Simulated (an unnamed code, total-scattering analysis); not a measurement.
## From input file to S(Q): ZrO2

Aim: the structure of ZrO2 at 3100 K, and the X-ray and neutron patterns it would give.

Method: ab initio molecular dynamics with the unnamed code (PBE, plane waves, PAW set soft_1, Langevin thermostat, no spin, fixed volume). Composition: Zr 33.3, O 66.7 atom %; 123 atoms. The average runs over 2.44 ps of 123 atoms, so shells between rare elements are rough. Mean temperature 3104 K, largest m.s.d. 10.05 Å², energy drift -2 meV an atom (last third less first, no steady trend), Langevin friction 2 ps⁻¹; the first quarter of the run is discarded. Start: last frame of a classical run of this cell at the same density and temperature.

## The run

The step of 1.5 fs has to resolve the fastest vibration, that of the lightest atoms and stiffest bonds. The volume is fixed, since the run is too short for a cell to find its own; the mean pressure then hints how far the functional is from its own density, with errors up to a few GPa from cell size, k-points and loose SCF steps (the program warns of the last). One k-point, Γ, is the usual economy for a cell of this size. Smeared occupations keep the forces smooth should levels come near the Fermi energy. A Langevin thermostat samples the right structure once equilibrated, but its friction lowers diffusion.

input.yaml:

```yaml
crystal:
  lattice:
    - [11.8828, 0.0, 0.0]
    - [0.0, 11.8828, 0.0]
    - [0.0, 0.0, 11.8828]
  atoms:
    - { symbol: Zr, position: [0.3005, 0.2127, 0.2876] }
    - { symbol: Zr, position: [0.0317, 0.8577, 0.3771] }
    - { symbol: Zr, position: [0.2423, 0.9466, 0.5967] }
    - { symbol: Zr, position: [0.9967, 0.9053, 0.0984] }
[... 117 atom lines left out ...]
    - { symbol: O, position: [0.9837, 0.2245, 0.8512] }
    - { symbol: O, position: [0.6156, 0.1106, 0.1138] }
kpoints:
  mp_grid: { grid: [1, 1, 1] }
scf:
  occupations: { method: fermi_dirac, width: 0.2671 }
hamiltonian:
  xc: pbe
  pseudopotentials: { kind: paw, paw: { folder: soft_1 } }
output:
  forces: true
  stress: true
md:
  timestep: 1.5
  n_steps: 2150
  ensemble: nvt_langevin
  temperature: 3100.0
  initial_velocities: maxwell_boltzmann
  seed: 7
  friction: 0.002
```

```console
$ dft run input.yaml --threads 16 --pin off --max-ram 32768MiB --backend cuda --events-out ev --progress --plain --runs-dir out --max-vram 52GiB
```

```text
Warning: md: disabling space-group detection — thermal motion breaks the input geometry's symmetry, so no spatial operation reduces the k-mesh or symmetrises the density; time reversal is kept, so that k and −k are [...]
Warning: output.stress: scf.convergence.dr2_threshold = 1e-7 eV (the SCF's general default) is looser than the 1.08e-8 eV advised for a printed stress (1e-10 eV for each atom of the cell: 123, of which 108 are counted). [...]
band count auto-derived: 657 (N_el = 984.0; filled up to band 492; 615 by the electrons, moments and atoms)
Engine: dft, aarch64-unknown-linux-gnu
Pseudopotential: Zr, paw, valence charge 12, recommended cutoff 420 eV (normal), soft_1/Zr.paw
Pseudopotential: O, paw, valence charge 6, recommended cutoff 420 eV (normal), soft_1/O.paw
Functional definition: PBE
Crystal: 123 atoms, lattice volume = 1677.862 Å³
Basis set: ecut = 420 eV, 32795 PW (Γ), exchange–correlation on 160×160×160 points (8 copies of the dense FFT grid, shifted against one another)
Bands: 657, of which v1, the nominal top of the filled ones, is band 492 counted from 1 (491 counted from 0)
k-points: 1
[... other set-up lines, SCF lines and steps between those shown are left out ...]
md step     0: t =     0.00 fs  T =  3074.8 K  F+E_penalty+E_count = -218224.76376934 eV  E_kin = 48.886132 eV  P_inst = -4.2751 GPa  (14 SCF iters)
md step     1: t =     1.50 fs  T =  3025.6 K  F+E_penalty+E_count = -218224.81551279 eV  E_kin = 48.103928 eV  P_inst = -4.2658 GPa  (11 SCF iters)
md step    86: t =   129.00 fs  T =  2673.7 K  F+E_penalty+E_count = -218219.13897158 eV  E_kin = 42.509709 eV  P_inst = -0.0064 GPa  (8 SCF iters)
md step   172: t =   258.00 fs  T =  2471.7 K  F+E_penalty+E_count = -218212.41275446 eV  E_kin = 39.297806 eV  P_inst = 5.1066 GPa  (8 SCF iters)
md step   258: t =   387.00 fs  T =  2525.6 K  F+E_penalty+E_count = -218203.88308443 eV  E_kin = 40.154712 eV  P_inst = 2.3215 GPa  (7 SCF iters)
md step   344: t =   516.00 fs  T =  2749.5 K  F+E_penalty+E_count = -218203.21021177 eV  E_kin = 43.714866 eV  P_inst = 4.5056 GPa  (7 SCF iters)
md step   430: t =   645.00 fs  T =  3031.2 K  F+E_penalty+E_count = -218202.24385182 eV  E_kin = 48.192698 eV  P_inst = 5.3370 GPa  (11 SCF iters)
md step   602: t =   903.00 fs  T =  3044.0 K  F+E_penalty+E_count = -218202.21557359 eV  E_kin = 48.395835 eV  P_inst = 3.7841 GPa  (7 SCF iters)
md step   774: t =  1161.00 fs  T =  3345.1 K  F+E_penalty+E_count = -218204.80881618 eV  E_kin = 53.183187 eV  P_inst = 3.9072 GPa  (7 SCF iters)
md step   946: t =  1419.00 fs  T =  3366.1 K  F+E_penalty+E_count = -218200.49956816 eV  E_kin = 53.517591 eV  P_inst = 2.5911 GPa  (8 SCF iters)
md step  1118: t =  1677.00 fs  T =  3061.5 K  F+E_penalty+E_count = -218198.75812105 eV  E_kin = 48.675054 eV  P_inst = 5.5887 GPa  (7 SCF iters)
md step  1290: t =  1935.00 fs  T =  3321.9 K  F+E_penalty+E_count = -218204.09320190 eV  E_kin = 52.814741 eV  P_inst = 6.6341 GPa  (10 SCF iters)
md step  1462: t =  2193.00 fs  T =  2847.5 K  F+E_penalty+E_count = -218193.67034284 eV  E_kin = 45.272546 eV  P_inst = 7.1717 GPa  (7 SCF iters)
md step  1634: t =  2451.00 fs  T =  2720.7 K  F+E_penalty+E_count = -218195.57758040 eV  E_kin = 43.256394 eV  P_inst = 6.6678 GPa  (8 SCF iters)
md step  1806: t =  2709.00 fs  T =  2833.0 K  F+E_penalty+E_count = -218196.19275527 eV  E_kin = 45.041586 eV  P_inst = 4.8460 GPa  (7 SCF iters)
md step  1978: t =  2967.00 fs  T =  2732.7 K  F+E_penalty+E_count = -218201.48640283 eV  E_kin = 43.446827 eV  P_inst = 2.2768 GPa  (8 SCF iters)
md step  2150: t =  3225.00 fs  T =  3158.1 K  F+E_penalty+E_count = -218200.69458565 eV  E_kin = 50.210472 eV  P_inst = 6.1751 GPa  (12 SCF iters)
[... last step's energies and forces left out ...]
--- MD trajectory: 2150 steps, t = 0.0 → 3225.0 fs ---
  final state: T = 3158.1 K   F+E_penalty+E_count = -218200.69458565 eV   E_kin = 50.210472 eV
```

It took 26 min on 1 × NVIDIA GB200 with 16 threads of Arm Neoverse V2 (shared host), peak memory 1.4 GiB.

## Analysis

S(Q) is the Faber–Ziman total, Σ ci cj fi fj (Sij − 1)/⟨f⟩² + 1. Below 4 Å⁻¹ the partials are summed on the cell's own reciprocal vectors (from 0.53 Å⁻¹) and folded with a Gaussian of σ = 0.12 Å⁻¹; above it they are transforms of g(r) out to 8.1 Å, tapered over the last 40 %. The fold lowers sharp peaks, and with so few vectors their positions are good to about 0.1 Å⁻¹. X-rays take neutral-atom form factors, neutrons coherent lengths (Zr 7.16, O 5.8037 fm). G(r) = 4πrρ₀[g(r) − 1] carries the resolution of a Lorch-windowed transform up to 20 Å⁻¹. The patterns are simulated, not measured. The cell is small: beyond half the box only the part of each shell inside it is counted, and low-Q values rest on few vectors. It is averaged over 125 frames.

```
T (K)   state  density (g/cm³)  first clear X-ray maximum (Å⁻¹)  its height (X-ray)  first clear neutron maximum (Å⁻¹)  its height (neutron)  Zr–O (Å)  O around Zr  O–O (Å)                  held  D over the elements, rough (10⁻⁹ m²/s)
 3100  liquid            5.000                             2.05                1.68                               3.53                  1.27      2.04         6.72     2.77  volume, 5.7 GPa mean                                4 to 6.5
```

X-ray S(Q):

```csv
Q (Å⁻¹),3100 K
0.8,-0.53
1.1,-0.42
1.4,-0.14
1.7,0.46
2.0,1.65
2.3,1.26
2.6,0.43
2.9,0.52
3.2,0.92
3.5,1.28
3.8,1.46
4.1,1.30
4.4,1.02
4.7,0.79
5.0,0.77
5.3,0.88
5.6,0.99
5.9,1.04
6.2,1.05
6.5,1.04
6.8,1.03
7.1,1.02
7.4,1.02
7.7,1.01
8.0,0.99
8.3,0.98
8.6,0.98
8.9,0.98
```

At 3100 K the maxima of S(Q), Q in Å⁻¹ (height), are X-ray: 2.05 (1.68), 3.79 (1.46), 6.18 (1.05); neutron: 3.53 (1.27), 6.78 (1.08). Weak or low-Q maxima rest on few vectors and may or may not be a real pre-peak: neutron 1.96 (0.59). Its shells:

| pair | first peak (Å) | g there | first minimum (Å) | g there | neighbours | X-ray weight (f = Z) | neutron weight |
| --- | --- | --- | --- | --- | --- | --- | --- |
| Zr–O | 2.04 | 4.0 | 3.10 | 0.43 | 6.7 O per Zr, 3.4 Zr per O | 0.41 | 0.47 |
| O–O | 2.77 | 1.8 | 3.75 | 0.89 | 10.7 | 0.08 | 0.38 |
| Zr–Zr | 3.63 | 2.2 | 4.84 | 0.62 | 11.3 | 0.51 | 0.15 |

O–Zr–O peak at 74° and Zr–O–Zr peak at 100°. These counts come from 15 frames.

The tapered transform alone would put 1.61 at the X-ray maximum of 2.05 Å⁻¹, where the reciprocal vectors give 1.68; the two routes agree.

**Reading.** The first Zr–O shell holds 6.7 O at 2.04 Å, with no empty gap behind it, so neighbours come and go. The first O–O shell holds 10.7 O at 2.77 Å, with no empty gap behind it, so neighbours come and go. In Bhatia–Thornton form S_CC/(c₁c₂) peaks at 2.30 Å⁻¹ with 2.45, the mark of chemical order: unlike neighbours are preferred. Unlike atoms are nearest: the pair functions peak at 2.04 Å (Zr–O) and 2.77 Å (O–O). The ratio of these peaks, 1.36 (±0.04), compares with 1.73 for a triangle, 1.63 for a tetrahedron and 1.41 for an octahedron, and Zr has 6.7 anions. The weights that differ most between the probes (X-ray, neutron): Zr–Zr 0.51 and 0.15, O–O 0.08 and 0.38 and Zr–O 0.41 and 0.47.

[Logs are printed without paths, hosts, clocks, repeated set-up lines and the standing remarks that a program may print on its own settings, such as how far it seeks lower states.]
